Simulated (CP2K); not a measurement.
Two runs for the O K edge of 1-propanol. Run A: CP2K XAS_TDP, all-electron GAPW, PBEh(45%), aug-cc-pVDZ, TDA, no relativity. Run B has a fault in its input.

First lines with a strength over 0.0015. A:

```csv
atom,energy (eV),states,"strength, one atom"
O4 (bonded to C and H),530.00,1,0.0159
,531.68,1,0.0139
,532.05,1,0.0057
,532.48,1,0.0179
,532.86,1,0.0076
```

B:

```csv
atom,energy (eV),states,"strength, one atom"
O4 (bonded to C and H),535.83,1,0.0016
,538.47,1,0.0031
,538.78,1,0.0016
,539.08,1,0.0027
,539.69,1,0.0097
```

**Question.** What went wrong in run B?

Exact exchange is left out of the kernel though the ground state has it (exact exchange in the kernel to 0). Against PBEh(45%) in aug-cc-pVDZ, the leading line moves by +5.83 eV, to 535.83 eV; the strength of O4's goes from 0.0159 to 0.0016, so the two may not be the same state. The next line of O4 over the strength cut lies 2.64 eV higher, against 1.68. Another fault could leave a like mark.

Wall times of the underlying runs (CP2K, PBEh(45%), all-electron, C3H8O, 12 atoms, basis aug-cc-pVDZ), all on 2 threads of Arm Neoverse V1, shared host:

| run | wall time |
| --- | --- |
| core-level spectrum | 59 s |
| core-level spectrum (altered settings) | 17 s |

[Banner, clock and machine lines of the logs are left out without a mark of their own.]

[Logs are printed without paths, hosts, clocks, repeated set-up lines and the standing remarks that a program may print on its own settings, such as how far it seeks lower states.]

[Hosts, paths, dates, database ids (printed as entryN), source tags and the programs' standing remarks are cut or masked in the printed files.]
